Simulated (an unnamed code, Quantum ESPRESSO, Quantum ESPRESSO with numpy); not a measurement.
# Quantum ESPRESSO and the unnamed code on the carriers of MgI2 (invented, fluorite type), part 3 of 4

Wanted: the same band-edge quantities of MgI2 (invented, fluorite type) from two programs at one cell.

Quantum ESPRESSO 7.5 and the unnamed code; DFT PBE, scalar-relativistic, plane waves, GBRV ultrasoft pseudopotentials (the session's first sound run).

So far. Step 2 (Ground state, Quantum ESPRESSO): At this level the gap is 0.59 eV on the k-mesh of the self-consistent run, which can miss the band edges. Step 4 (Effective masses, Quantum ESPRESSO): The refined gap is 0.588 eV, within a few meV of the value on the ground-state mesh. Spin–orbit coupling is left out, and with these heavy atoms it can move the edges and change the masses.

### 5. Transport from the interpolated bands, Quantum ESPRESSO

The bands are interpolated by star functions and summed on a fine mesh. With rigid bands and one relaxation time τ, the Seebeck coefficient is free of τ and the conductivities scale with it.

This step: DFT PBE, scalar-relativistic, plane waves, GBRV ultrasoft pseudopotentials (Quantum ESPRESSO with numpy post-processing).

Numbers from this step:

```
hole density-of-states mass at 300 K     : 2.17 m_e, all valleys
electron density-of-states mass at 300 K : 0.162 m_e, all valleys; rough where light
gap used                                 : 0.5878 eV
```

Mean of the diagonal. Table of Seebeck coefficient by n-type doping:

```tsv
n-type doping (cm^-3)	300 K (μV/K)	600 K (μV/K)	900 K (μV/K)
1.0e17	-456	-337	-125
1.0e18	-262	-350	-198
3.0e18	-	-265	-257
1.0e19	-101	-174	-229
3.0e19	-55.5	-107	-165
1.0e20	-29	-71.4	-124
3.0e20	-48.6	-86.6	-122
1.0e21	-39.5	-74	-101
```

Mean of the diagonal. Seebeck coefficient against p-type doping:

```tsv
p-type doping (cm^-3)	300 K (μV/K)	600 K (μV/K)	900 K (μV/K)
1.0e17	801	4.2	-104
1.0e18	602	628	6.9
3.0e18	508	587	247
1.0e19	405	490	470
3.0e19	312	397	440
1.0e20	213	295	345
3.0e20	132	206	255
1.0e21	66.7	118	162
```

The hot, lightly doped rows show conduction by both carriers. Its onset is set by the gap, which a semilocal level does not get right.

Settings: bands on 14×14×14 points, 692 star functions (5 a point), sums on 90×90×90; no shift of the gap.

### 6. Deformation potentials, Quantum ESPRESSO

Levels of different cells share no zero. Differences between bands need none; single edges are taken against the potential at the nuclei and a deep semicore band.

Numbers from this step:

* bulk modulus: 28.8 GPa
* conduction volume potential: -1.243 eV, from the deepest semicore band
* valence volume potential: 0.604 eV, from the deepest semicore band
* C11: 85.4 GPa
* C12: 0.5 GPa
* C44: -16.8 GPa
* Ξu of the X valleys: 5.697 eV, Herring-Vogt Xi_u of that conduction valley
* effective acoustic potentials: 1.24 eV, electrons, as the scattering model takes them: the volume part, with a shear part where a uniaxial potential or b and d were obtained; below cubic symmetry the r.m.s. over the strain directions that were run, each counted once
* volume deformation potential of the gap: -1.846 eV, dE_gap/dlnV
* pressure coefficient of the gap: 64 meV/GPa

Central differences at +-0.01; hydro per unit volume strain; trig: xy = yz = xz; mean over a degenerate set; potential at the nuclei: smooth potential under a Gaussian of 0.2 Å, mean over atoms; neither reference gives absolute potentials. Deformation, by row:

```tsv
strain	band	point	kx (Å⁻¹)	ky (Å⁻¹)	kz (Å⁻¹)	dE/d(strain), from the electrostatic potential at the nuclei (eV)	the same from the deepest semicore band (eV)	lowest branch less the mean (eV)	highest branch less the mean (eV)
hydro	conduction	Γ	0	0	0	-3.192	-1.243	-	-
hydro	conduction	X	-0.835	0	0	0.84	2.789	-	-
hydro	valence	X	-0.835	0	0	-1.345	0.604	-	-
zz	conduction	Γ	0	0	0	-3.185	-1.235	-	-
zz	conduction	X	-0.835	0	0	-1.059	0.891	-	-
zz	conduction	X	0	0	-0.835	4.639	6.589	-	-
zz	valence	X	-0.835	0	0	1.378	3.328	-	-
zz	valence	X	0	0	-0.835	-6.793	-4.843	-	-
trig	conduction	Γ	0	0	0	-0.034	-0.026	-	-
trig	conduction	X	-0.835	0	0	-0.035	-0.026	-	-
trig	valence	X	-0.835	0	0	0.013	0.021	-	-
```

One per cent more volume, by uniform scaling, moves the gap of 0.59 eV by -18 meV.

### 7. Zone-centre phonons and dielectric response, Quantum ESPRESSO

Polar scattering is set by the two dielectric constants and the longitudinal optical modes, which linear response at the zone centre gives.

This step: DFT PBE, scalar-relativistic, plane waves, GBRV ultrasoft pseudopotentials (Quantum ESPRESSO 7.5).

File ph.in:

```
phonons
&inputph
   prefix = 'x'
   outdir = './tmp'
   fildyn = 'g.dyn'
   tr2_ph = 1.0d-16
   epsil = .true.
/
0.000000000 0.000000000 0.000000000
```

File scf.in:

```
&control
   calculation = 'scf'
   prefix = 'x'
   outdir = './tmp'
   pseudo_dir = './pseudo'
   tprnfor = .true.
   tstress = .true.
/
&system
   ibrav = 0
   nat = 3
   ntyp = 2
   ecutwfc = 45.0
   ecutrho = 270.0
   occupations = 'fixed'
   nbnd = 14
/
&electrons
   conv_thr = 1.0d-12
   mixing_beta = 0.7
   electron_maxstep = 100
/
ATOMIC_SPECIES
 Mg     24.3050  Mg.upf
 I     126.9045  I.upf
CELL_PARAMETERS angstrom
     0.000000000    3.763821649    3.763821649
     3.763821649    0.000000000    3.763821649
     3.763821649    3.763821649    0.000000000
ATOMIC_POSITIONS crystal
 Mg     0.000000000   0.000000000   0.000000000
 I      0.250000000   0.250000000   0.250000000
 I      0.750000000   0.750000000   0.750000000
K_POINTS automatic
 8 8 8 0 0 0
```

Started as:

```bash
$ OMP_NUM_THREADS=1 mpirun -n 4 ph.x -nk 4 -in ph.in > ph.out
```

Log:

```text
[banner, memory and clock lines left out]
Program PHONON v.7.5

     ./tmp/x.save/

     IMPORTANT: XC functional enforced from input :
     Exchange-correlation= PBE
                           (   1   4   3   4   0   0   0)
     Any further DFT definition will be discarded
     Please, verify this is what you really want

     G-vector sticks info

     Check: negative core charge=   -0.000002
     Reading collected, re-writing distributed wavefunctions in ./tmp/

     Number and degeneracy of irreps per q-point
       N         xq(1)         xq(2)         xq(3)   N irreps
       1   0.000000000   0.000000000   0.000000000       3
        3   3   3

     Calculation of q =    0.0000000   0.0000000   0.0000000

     phonons

     bravais-lattice index     =            0
     lattice parameter (alat)  =      10.0587  a.u.
     unit-cell volume          =     719.6374 (a.u.)^3
     number of atoms/cell      =            3
     number of atomic types    =            2
     kinetic-energy cut-off    =      45.0000  Ry
     charge density cut-off    =     270.0000  Ry
     convergence threshold     =      1.0E-16
     beta                      =       0.7000
     number of iterations used =            4
     Exchange-correlation= PBE
                           (   1   4   3   4   0   0   0)

     celldm(1)=   10.05872  celldm(2)=    0.00000  celldm(3)=    0.00000
     celldm(4)=    0.00000  celldm(5)=    0.00000  celldm(6)=    0.00000

     crystal axes: (cart. coord. in units of alat)
               a(1) = (  0.0000  0.7071  0.7071 )
               a(2) = (  0.7071  0.0000  0.7071 )
               a(3) = (  0.7071  0.7071  0.0000 )

     reciprocal axes: (cart. coord. in units 2 pi/alat)
               b(1) = ( -0.7071  0.7071  0.7071 )
               b(2) = (  0.7071 -0.7071  0.7071 )
               b(3) = (  0.7071  0.7071 -0.7071 )

     Atoms inside the unit cell:

     Cartesian axes

     site n.  atom      mass           positions (alat units)
        1  Mg     24.3050   tau(    1) = (    0.00000    0.00000    0.00000  )
        2  I     126.9045   tau(    2) = (    0.35355    0.35355    0.35355  )
        3  I     126.9045   tau(    3) = (    1.06066    1.06066    1.06066  )

     Computing dynamical matrix for
                    q = (   0.0000000   0.0000000   0.0000000 )

     49 Sym.Ops. (with q -> -q+G )

     G cutoff =  691.9741  (  53977 G-vectors)     FFT grid: ( 54, 54, 54)
     G cutoff =  461.3161  (  29363 G-vectors)  smooth grid: ( 45, 45, 45)
     number of k points=    29
                       cart. coord. in units 2pi/alat
        k(    1) = (   0.0000000   0.0000000   0.0000000), wk =   0.0039062
        k(    2) = (   0.0883883   0.0883883  -0.0883883), wk =   0.0312500
        k(    3) = (   0.1767767   0.1767767  -0.1767767), wk =   0.0312500
        k(    4) = (   0.2651650   0.2651650  -0.2651650), wk =   0.0312500
        k(    5) = (  -0.3535534  -0.3535534   0.3535534), wk =   0.0156250
        k(    6) = (   0.1767767   0.0000000   0.0000000), wk =   0.0234375
        k(    7) = (   0.2651650   0.0883883  -0.0883883), wk =   0.0937500
        k(    8) = (   0.3535534   0.1767767  -0.1767767), wk =   0.0937500
        k(    9) = (  -0.2651650  -0.4419417   0.4419417), wk =   0.0937500
        k(   10) = (  -0.1767767  -0.3535534   0.3535534), wk =   0.0937500
        k(   11) = (  -0.0883883  -0.2651650   0.2651650), wk =   0.0937500
        k(   12) = (   0.0000000  -0.1767767   0.1767767), wk =   0.0468750
        k(   13) = (   0.3535534   0.0000000   0.0000000), wk =   0.0234375
        k(   14) = (   0.4419417   0.0883883  -0.0883883), wk =   0.0937500
        k(   15) = (  -0.1767767  -0.5303301   0.5303301), wk =   0.0937500
        k(   16) = (  -0.0883883  -0.4419417   0.4419417), wk =   0.0937500
[...]
k(   22) = (   0.3535534   0.1767767   0.0000000), wk =   0.0937500
        k(   23) = (  -0.2651650  -0.4419417   0.6187184), wk =   0.1875000
        k(   24) = (  -0.1767767  -0.3535534   0.5303301), wk =   0.0937500
        k(   25) = (  -0.1767767  -0.5303301   0.7071068), wk =   0.0937500
        k(   26) = (  -0.0883883  -0.4419417   0.6187184), wk =   0.1875000
        k(   27) = (   0.0000000  -0.3535534   0.5303301), wk =   0.0937500
        k(   28) = (  -0.7071068   0.1767767  -0.0000000), wk =   0.0468750
        k(   29) = (  -0.7071068   0.3535534   0.0000000), wk =   0.0234375

     PseudoPot. # 1 for Mg read from file:
     ./pseudo/Mg.upf
     Pseudo is Ultrasoft, Zval = 10.0
     Using radial grid of  821 points,  7 beta functions with:
                l(1) =   0
                l(2) =   0
                l(3) =   0
                l(4) =   1
                l(5) =   1
                l(6) =   2
                l(7) =   2
     Q(r) pseudized with  8 coefficients,  rinner =    1.200   1.200   1.200
                                                       1.200   1.200

     PseudoPot. # 2 for I  read from file:
     ./pseudo/I.upf
     Pseudo is Ultrasoft + core correction, Zval =  7.0
     Using radial grid of  893 points,  6 beta functions with:
                l(1) =   0
                l(2) =   0
                l(3) =   1
                l(4) =   1
                l(5) =   2
                l(6) =   2
     Q(r) pseudized with  8 coefficients,  rinner =    1.500   1.500   1.500
                                                       1.500   1.500

     Mode symmetry, O_h (m-3m)  point group:

     Electric field:
     Dielectric constant
     Born effective charges as d Force / d E

     Atomic displacements:
     There are    3 irreducible representations

     Representation     1      3 modes -  To be done

     Representation     2      3 modes -  To be done

     Representation     3      3 modes -  To be done

     Alpha used in Ewald sum =   2.6000

     Electric Fields Calculation

      thresh= 1.000E-02 alpha_mix =  0.700 |ddv_scf|^2 =  1.717E-07

      thresh= 4.144E-05 alpha_mix =  0.700 |ddv_scf|^2 =  1.409E-08

      thresh= 1.187E-05 alpha_mix =  0.700 |ddv_scf|^2 =  4.201E-10

      thresh= 2.050E-06 alpha_mix =  0.700 |ddv_scf|^2 =  2.666E-12

      thresh= 1.633E-07 alpha_mix =  0.700 |ddv_scf|^2 =  2.898E-14

      thresh= 1.702E-08 alpha_mix =  0.700 |ddv_scf|^2 =  8.178E-16

      thresh= 2.860E-09 alpha_mix =  0.700 |ddv_scf|^2 =  2.771E-17

     End of electric fields calculation

          Dielectric constant in cartesian axis

          (       5.520033011      -0.000000000      -0.000000000 )
          (      -0.000000000       5.520033011      -0.000000000 )
          (      -0.000000000      -0.000000000       5.520033011 )

          Effective charges (d Force / dE) in cartesian axis without acoustic sum rule applied (asr)

           atom    1  Mg    Mean Z*:        2.97289
      Ex  (        2.97289        0.00000        0.00000 )
      Ey  (        0.00000        2.97289        0.00000 )
      Ez  (        0.00000        0.00000        2.97289 )
           atom    2  I     Mean Z*:       -1.49009
      Ex  (       -1.49009       -0.00000        0.00000 )
      Ey  (        0.00000       -1.49009        0.00000 )
      Ez  (        0.00000       -0.00000       -1.49009 )
           atom    3  I     Mean Z*:       -1.49009
      Ex  (       -1.49009        0.00000       -0.00000 )
      Ey  (        0.00000       -1.49009        0.00000 )
      Ez  (       -0.00000        0.00000       -1.49009 )

          Effective charges Sum: Mean:       -0.00729
             -0.00729        0.00000        0.00000
              0.00000       -0.00729        0.00000
              0.00000        0.00000       -0.00729

          Effective charges (d Force / dE) in cartesian axis with asr applied:
           atom    1  Mg    Mean Z*:        2.97532
      E*x (        2.97532       -0.00000       -0.00000 )
      E*y (       -0.00000        2.97532       -0.00000 )
      E*z (       -0.00000        0.00000        2.97532 )
           atom    2  I     Mean Z*:       -1.48766
      E*x (       -1.48766       -0.00000        0.00000 )
      E*y (       -0.00000       -1.48766       -0.00000 )
      E*z (        0.00000       -0.00000       -1.48766 )
           atom    3  I     Mean Z*:       -1.48766
      E*x (       -1.48766        0.00000       -0.00000 )
      E*y (        0.00000       -1.48766        0.00000 )
      E*z (       -0.00000        0.00000       -1.48766 )

     Representation #   1 modes #   1   2   3

     Self-consistent Calculation

      thresh= 1.000E-02 alpha_mix =  0.700 |ddv_scf|^2 =  6.377E-08

      thresh= 2.525E-05 alpha_mix =  0.700 |ddv_scf|^2 =  1.146E-08

      thresh= 1.071E-05 alpha_mix =  0.700 |ddv_scf|^2 =  2.662E-10

      thresh= 1.632E-06 alpha_mix =  0.700 |ddv_scf|^2 =  1.997E-12

      thresh= 1.413E-07 alpha_mix =  0.700 |ddv_scf|^2 =  3.135E-15

      thresh= 5.599E-09 alpha_mix =  0.700 |ddv_scf|^2 =  1.636E-16

      thresh= 1.279E-09 alpha_mix =  0.700 |ddv_scf|^2 =  1.497E-18

     End of self-consistent calculation

     Convergence has been achieved

     Representation #   2 modes #   4   5   6

     Self-consistent Calculation

      thresh= 1.000E-02 alpha_mix =  0.700 |ddv_scf|^2 =  1.899E-08

      thresh= 1.378E-05 alpha_mix =  0.700 |ddv_scf|^2 =  1.253E-09

[...]
End of self-consistent calculation

     Convergence has been achieved

     Representation #   3 modes #   7   8   9

     Self-consistent Calculation

      thresh= 1.000E-02 alpha_mix =  0.700 |ddv_scf|^2 =  4.374E-07

      thresh= 6.614E-05 alpha_mix =  0.700 |ddv_scf|^2 =  1.020E-08

      thresh= 1.010E-05 alpha_mix =  0.700 |ddv_scf|^2 =  3.873E-10

      thresh= 1.968E-06 alpha_mix =  0.700 |ddv_scf|^2 =  3.319E-11

      thresh= 5.761E-07 alpha_mix =  0.700 |ddv_scf|^2 =  1.143E-12

      thresh= 1.069E-07 alpha_mix =  0.700 |ddv_scf|^2 =  1.050E-14

      thresh= 1.025E-08 alpha_mix =  0.700 |ddv_scf|^2 =  3.974E-16

      thresh= 1.994E-09 alpha_mix =  0.700 |ddv_scf|^2 =  6.390E-18

     End of self-consistent calculation

     Convergence has been achieved

     Number of q in the star =    1
     List of q in the star:
          1   0.000000000   0.000000000   0.000000000

          Dielectric constant in cartesian axis

          (       5.520033011      -0.000000000      -0.000000000 )
          (      -0.000000000       5.520033011      -0.000000000 )
          (      -0.000000000      -0.000000000       5.520033011 )

          Effective charges (d Force / dE) in cartesian axis without acoustic sum rule applied (asr)

           atom    1  Mg    Mean Z*:        2.97289
      Ex  (        2.97289        0.00000        0.00000 )
      Ey  (        0.00000        2.97289        0.00000 )
      Ez  (        0.00000        0.00000        2.97289 )
           atom    2  I     Mean Z*:       -1.49009
      Ex  (       -1.49009       -0.00000        0.00000 )
      Ey  (        0.00000       -1.49009        0.00000 )
      Ez  (        0.00000       -0.00000       -1.49009 )
           atom    3  I     Mean Z*:       -1.49009
      Ex  (       -1.49009        0.00000       -0.00000 )
      Ey  (        0.00000       -1.49009        0.00000 )
      Ez  (       -0.00000        0.00000       -1.49009 )

          Effective charges Sum: Mean:       -0.00729
             -0.00729        0.00000        0.00000
              0.00000       -0.00729        0.00000
              0.00000        0.00000       -0.00729

          Effective charges (d Force / dE) in cartesian axis with asr applied:
           atom    1  Mg    Mean Z*:        2.97532
      E*x (        2.97532       -0.00000       -0.00000 )
      E*y (       -0.00000        2.97532       -0.00000 )
      E*z (       -0.00000        0.00000        2.97532 )
           atom    2  I     Mean Z*:       -1.48766
      E*x (       -1.48766       -0.00000        0.00000 )
      E*y (       -0.00000       -1.48766       -0.00000 )
      E*z (        0.00000       -0.00000       -1.48766 )
           atom    3  I     Mean Z*:       -1.48766
      E*x (       -1.48766        0.00000       -0.00000 )
      E*y (        0.00000       -1.48766        0.00000 )
      E*z (       -0.00000        0.00000       -1.48766 )

     Diagonalizing the dynamical matrix

     q = (    0.000000000   0.000000000   0.000000000 )

 **************************************************************************
     freq (    1) =      -1.272274 [THz] =     -42.438496 [cm-1]
     freq (    2) =      -1.272274 [THz] =     -42.438496 [cm-1]
     freq (    3) =      -1.272274 [THz] =     -42.438496 [cm-1]
     freq (    4) =      -0.134758 [THz] =      -4.495049 [cm-1]
     freq (    5) =      -0.134758 [THz] =      -4.495049 [cm-1]
     freq (    6) =      -0.134758 [THz] =      -4.495049 [cm-1]
     freq (    7) =       2.488980 [THz] =      83.023423 [cm-1]
     freq (    8) =       2.488980 [THz] =      83.023423 [cm-1]
     freq (    9) =       2.488980 [THz] =      83.023423 [cm-1]
 **************************************************************************

     Mode symmetry, O_h (m-3m)  point group:

     freq (   1-   3) =        -42.4  [cm-1]   --> T_1u G_15  G_4- I
     freq (   4-   6) =         -4.5  [cm-1]   --> T_1u G_15  G_4- I
     freq (   7-   9) =         83.0  [cm-1]   --> T_2g G_25' G_5+ R
```

ε∞:

```
5.52 0.00 0.00
0.00 5.52 0.00
0.00 0.00 5.52
```

Born charge (rows field, columns displacement), before the sum rule (e), principal values of the symmetric part by kind of site:

```tsv
atom	atoms with these values	low	middle	high	mean
Mg1	1	2.97	2.97	2.97	2.97
I2	2	-1.49	-1.49	-1.49	-1.49
```

In full for I2:

```
-1.49  0.00  0.00
 0.00 -1.49  0.00
 0.00  0.00 -1.49
```

Normalised displacements of the dynamical-matrix file; no sum rule. Modes at Γ, with each element's share of the kinetic energy (negative means imaginary):

```tsv
mode	frequency (cm⁻¹)	symmetry	Mg %	I %
1	-42.4	T_1u G_15 G_4- I	92	8
2	-42.4	T_1u G_15 G_4- I	92	8
3	-42.4	T_1u G_15 G_4- I	92	8
4	-4.5	T_1u G_15 G_4- I	8	92
5	-4.5	T_1u G_15 G_4- I	8	92
6	-4.5	T_1u G_15 G_4- I	8	92
7	83.0	T_2g G_25' G_5+ R	0	100
8	83.0	T_2g G_25' G_5+ R	0	100
9	83.0	T_2g G_25' G_5+ R	0	100
```

Displacements in mode 1 (-42.4 cm⁻¹), the largest set to 1:
```
Mg1  0.41  0.84 -1.00
I2  -0.04 -0.08  0.09
I3  -0.04 -0.08  0.09
```

Displacements in mode 9 (83.0 cm⁻¹), the largest set to 1:
```
Mg1  0.00  0.00  0.00
I2   0.16 -1.00  0.55
I3  -0.16  1.00 -0.55
```

The ε∞ is isotropic, 5.52. Mean Born charge (rows field, columns displacement), before the sum rule: Mg1 2.97, I2 -1.49 e.

[end of part 3 of 4]

[Launcher and loader lines and one remark on files are left out of these logs.]

[Logs are printed without paths, hosts, clocks, repeated set-up lines and the standing remarks that a program may print on its own settings, such as how far it seeks lower states.]

[Hosts, paths, dates, database ids (printed as entryN), source tags and the programs' standing remarks are cut or masked in the printed files.]
